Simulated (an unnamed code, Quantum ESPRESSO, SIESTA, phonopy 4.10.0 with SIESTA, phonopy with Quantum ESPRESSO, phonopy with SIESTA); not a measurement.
# Rb3SBr (Pm-3m): what a setting does to phonons from forces, part 3 of 3

Aim: how the phonons of Rb3SBr (Pm-3m) from displaced cells move with one setting.

Quantum ESPRESSO 7.5; DFT PBE, plane waves, GBRV ultrasoft pseudopotentials (first level; the others are named where they enter).

So far, highest optical zone-centre mode (no LO-TO term) (cm⁻¹): step 5 (force constants by phonopy, Quantum ESPRESSO PBE (own cell)) 180; step 7 (force constants by phonopy, energy shift 0.001 Ry) 220; step 10 (force constants by phonopy, energy shift 0.005 Ry) 218; step 13 (from forces to phonons, energy shift 0.01 Ry) 213; step 16 (from forces to phonons, energy shift 0.02 Ry) 213.

The structure was built from a prototype and need not be the compound's stable phase.

## Step 18: Forces on displaced atoms, energy shift 0.05 Ry

Level of this step: DFT PBE, numerical atomic orbitals (DZP), PseudoDojo norm-conserving pseudopotentials converted to PSML (SIESTA).

Contents of forces.py:

```python
import os
import numpy as np
from ase.io import read, write
from ase.units import Rydberg
from ase.calculators.siesta import Siesta
from ase.calculators.siesta.parameters import Species
from glob import glob

def calculator(label):
    return Siesta(label='siesta', directory=label, command='mpirun -n 4 siesta < PREFIX.fdf > PREFIX.out', xc='PBE', basis_set='DZP',
                  energy_shift=0.05 * Rydberg, mesh_cutoff=800 * Rydberg, spin='non-polarized', pseudo_path=os.path.abspath('pseudo'), symlink_pseudos=True,
                  species=[Species(symbol=e, basis_set='DZP', pseudopotential=e + '.psml') for e in ['Br', 'S', 'Rb']],
                  fdf_arguments={'kgrid.MonkhorstPack': ['4 0 0 0.0', '0 4 0 0.0', '0 0 4 0.0'], 'SCF.DM.Tolerance': 1e-6, 'MaxSCFIterations': 200, 'SCF.MustConverge': True,
                                 'ElectronicTemperature': '0.01 eV', 'SCF.Mixer.Weight': 0.2, 'SCF.Mixer.History': 8, 'Diag.ParallelOverK': True,
                                 'Grid.CellSampling': ['0.5 0.5 0.0', '0.5 0.0 0.5', '0.0 0.5 0.5']})

forces = []
for name in sorted(glob('POSCAR-*')):
    atoms = read(name, format='vasp')
    atoms.calc = calculator(name.replace('POSCAR', 'disp'))
    forces.append(atoms.get_forces())
    print(name, 'energy', round(atoms.get_potential_energy(), 6), 'eV  largest force', round(float(abs(forces[-1]).max()), 5), 'eV/A', flush=True)
np.save('forces.npy', np.array(forces))
```

Contents of POSCAR:

```
Br S  Rb
 1.0000000000000000
     6.3102210999999953    0.0000000000000000    0.0000000000000000
     0.0000000000000000    6.3102210999999953    0.0000000000000000
     0.0000000000000000    0.0000000000000000    6.3102210999999953
 Br  S   Rb 
   1   1   3
Direct
  0.0000000000000000  0.0000000000000000  0.0000000000000000
  0.5000000000000000  0.5000000000000000  0.5000000000000000
  0.5000000000000000  0.5000000000000000  0.0000000000000000
  0.5000000000000000  0.0000000000000000  0.5000000000000000
  0.0000000000000000  0.5000000000000000  0.5000000000000000
```

Contents of displace.py:

```python
import phonopy
from phonopy.interface.calculator import read_crystal_structure, write_supercells_with_displacements

cell, info = read_crystal_structure('POSCAR', interface_mode='vasp')
ph = phonopy.Phonopy(cell, supercell_matrix=[1, 1, 1], primitive_matrix='P')
ph.generate_displacements(distance=0.02)
write_supercells_with_displacements('vasp', ph.supercell, ph.supercells_with_displacements)
ph.save('phonopy_disp.yaml')
print(len(ph.supercells_with_displacements), 'displaced supercells of', len(ph.supercell), 'atoms')
```

Started as:

```bash
> python displace.py
> python forces.py
```

What it wrote:

```text
POSCAR-001 energy -2925.852855 eV  largest force 0.03013 eV/A
POSCAR-002 energy -2925.851741 eV  largest force 0.0816 eV/A
POSCAR-003 energy -2925.85218 eV  largest force 0.06955 eV/A
```

The largest force components lie between 0.030 and 0.082 eV/Å.

## Step 19: From forces to phonons, energy shift 0.05 Ry

Contents of phonons.py:

```python
import numpy as np
import phonopy

ph = phonopy.load('phonopy_disp.yaml', produce_fc=False, is_nac=False)
f = np.load('forces.npy')
ph.forces = f - f.mean(axis=1, keepdims=True)
ph.produce_force_constants()
ph.symmetrize_force_constants()
ph.run_qpoints([[0, 0, 0]])
print('THz', np.round(ph.qpoints.frequencies[0], 3))
ph.set_irreps([0, 0, 0], degeneracy_tolerance=0.05)
ph.show_irreps()
```

Started as:

```bash
> python phonons.py
```

What it wrote:

```text
THz [-2.941 -2.941 -2.941 -1.969 -1.969 -1.969 -0.    -0.     0.     2.123
  2.123  2.123  6.496  6.496  6.496]

-------------------------------
  Irreducible representations
-------------------------------
q-point: [0. 0. 0.]
Point group: m-3m
Point group at q-point: m-3m

Original rotation matrices:

     1         2         3         4         5         6
 --------  --------  --------  --------  --------  --------
  1  0  0  -1  0  0   0 -1  0   0  1  0  -1  0  0   1  0  0
  0  1  0   0 -1  0   1  0  0  -1  0  0   0 -1  0   0  1  0
  0  0  1   0  0 -1   0  0  1   0  0 -1   0  0  1   0  0 -1

     7         8         9        10        11        12
 --------  --------  --------  --------  --------  --------
[...]
13        14        15        16        17        18
 --------  --------  --------  --------  --------  --------
[...]
37        38        39        40        41        42
[...]
43        44        45        46        47        48
[...]
Transformation matrix:

 1.000  0.000  0.000
 0.000  1.000  0.000
[...]
C2        sgd       C3        S6        C4        S4
[...]
C3        S6        C2        sgd       C3        S6
[...]
C4        S4        C3        S6        C4        S4
[...]
C3        S6        C2        sgd       C3        S6
 --------  --------  --------  --------  --------  --------
[...]
C2        sgd       C3        S6        C4        S4
 --------  --------  --------  --------  --------  --------
[...]
0  0 -1   0  0  1   0  0 -1   0  0  1   0  0 -1   0  0  1
  0 -1  0   0  1  0  -1  0  0   1  0  0   0  1  0   0 -1  0

Character table:

  1 (  -2.941): T1u
    ( 3,   0.0) ( 3, 180.0) ( 1,   0.0) ( 1, 180.0) ( 1, 180.0) ( 1,   0.0)
    ( 1,   0.0) ( 1, 180.0) ( 1, 180.0) ( 1,   0.0) ( 1, 180.0) ( 1,   0.0)
    ( 1, 180.0) ( 1,   0.0) ( 1, 180.0) ( 1,   0.0) ( 0,   0.0) ( 0,   0.0)
[...]
4 (  -1.969): T2u
[...]
7 (  -0.000): T1u
[...]
10 (   2.123): T1u
[...]
13 (   6.496): T1u
[...]
( 0,   0.0) ( 0,   0.0) ( 1, 180.0) ( 1,   0.0) ( 0,   0.0) ( 0,   0.0)
    ( 1, 180.0) ( 1,   0.0) ( 0,   0.0) ( 0,   0.0) ( 1,   0.0) ( 1, 180.0)
```

The highest optical mode goes from 180 cm⁻¹ in the first run to 217 cm⁻¹ in the same cell.

## Step 20: The two compared: Quantum ESPRESSO PBE GBRV ultrasoft 40 (own cell) and SIESTA PBE DZP, shift 0.05 Ry

Worked out from the results:

| Item | Value |
| --- | --- |
| root-mean-square difference | 41.05 cm⁻¹ |
| largest difference | 58.42 cm⁻¹ |

Optical modes, paired by symmetry label. Frequencies side by side, by row:

| q (reciprocal lattice) | mode | Quantum ESPRESSO PBE GBRV ultrasoft 40 (own cell) (cm⁻¹) | SIESTA PBE DZP, shift 0.05 Ry (cm⁻¹) |
| --- | --- | --- | --- |
| 0 0 0 | 1 | -39.67 | -98.09 |
| 0 0 0 | 2 | -39.67 | -98.09 |
| 0 0 0 | 3 | -39.67 | -98.09 |
| 0 0 0 | 4 | -21.98 | -65.69 |
| 0 0 0 | 5 | -21.98 | -65.69 |
| 0 0 0 | 6 | -21.98 | -65.69 |
| 0 0 0 | 10 | 64.41 | 70.83 |
| 0 0 0 | 11 | 64.41 | 70.83 |
| 0 0 0 | 12 | 64.41 | 70.83 |
| 0 0 0 | 13 | 179.6 | 216.7 |
| 0 0 0 | 14 | 179.6 | 216.7 |
| 0 0 0 | 15 | 179.6 | 216.7 |

The largest difference on the solved modes is 58.4 cm⁻¹, 33 % of the first level's highest frequency, on a mode that goes from 40i to 98i cm⁻¹.

## Step 21: The ladder

Results are set side by side.

Optical modes at the zone centre, no LO-TO term. Levels:

| level | volume (Å³/atom) | highest (cm⁻¹) | median (cm⁻¹) | lowest optical (cm⁻¹) | imaginary modes |
| --- | --- | --- | --- | --- | --- |
| Quantum ESPRESSO PBE GBRV ultrasoft 40 (own cell) | 50.25 | 179.6 | 21.2 | -39.7 | 6 |
| SIESTA PBE DZP, shift 0.001 Ry | 50.25 | 220.2 | 17.3 | -42.5 | 6 |
| SIESTA PBE DZP, shift 0.005 Ry | 50.25 | 218 | 16.7 | -70 | 6 |
| SIESTA PBE DZP, shift 0.01 Ry | 50.25 | 213.4 | 19.9 | -79.5 | 6 |
| SIESTA PBE DZP, shift 0.02 Ry | 50.25 | 213 | 15.4 | -62.6 | 6 |
| SIESTA PBE DZP, shift 0.05 Ry | 50.25 | 216.7 | 2.6 | -98.1 | 6 |

The highest mode spans 179.6 to 220.2 cm⁻¹ over the rows.

## Step 22: Outcome

```json
{
 "space group after relaxation": "Pm-3m",
 "highest and lowest optical mode, Quantum ESPRESSO PBE GBRV ultrasoft 40 (own cell)": "180 and -40 cm⁻¹",
 "highest and lowest optical mode, SIESTA PBE DZP, shift 0.001 Ry": "220 and -42 cm⁻¹",
 "highest and lowest optical mode, SIESTA PBE DZP, shift 0.005 Ry": "218 and -70 cm⁻¹",
 "highest and lowest optical mode, SIESTA PBE DZP, shift 0.01 Ry": "213 and -80 cm⁻¹",
 "highest and lowest optical mode, SIESTA PBE DZP, shift 0.02 Ry": "213 and -63 cm⁻¹",
 "highest and lowest optical mode, SIESTA PBE DZP, shift 0.05 Ry": "217 and -98 cm⁻¹",
 "highest optical zone-centre mode (no LO-TO term) (first level)": "179.6 cm⁻¹"
}
```

**Reading.** No other member holds the modes within 2 cm⁻¹ of shift 0.001 Ry; the nearest moves one by 29.8 cm⁻¹, so the series doesn't show convergence. Against the plane-wave reference shift 0.001 Ry misses by 12 % of its highest frequency (root mean square), an offset that the series doesn't resolve (program, basis, potentials). With Quantum ESPRESSO PBE the optical modes of Rb3SBr at the zone centre run from 40i to 180 cm⁻¹, so the structure is a saddle point at this level. Without the LO-TO term the highest polar mode is the transverse one. Every level has imaginary modes at the zone centre, so this structure is a saddle point. All members share one cell. These are harmonic frequencies at zero temperature: anharmonic shifts and linewidths and thermal expansion are left out. The structure is a hypothetical one, built on a prototype.

[Host names and launcher messages were left out of these logs when they were recorded.]

[Logs are printed without paths, hosts, clocks, repeated set-up lines and the standing remarks that a program may print on its own settings, such as how far it seeks lower states.]

[Hosts, paths, dates, database ids (printed as entryN), source tags and the programs' standing remarks are cut or masked in the printed files.]
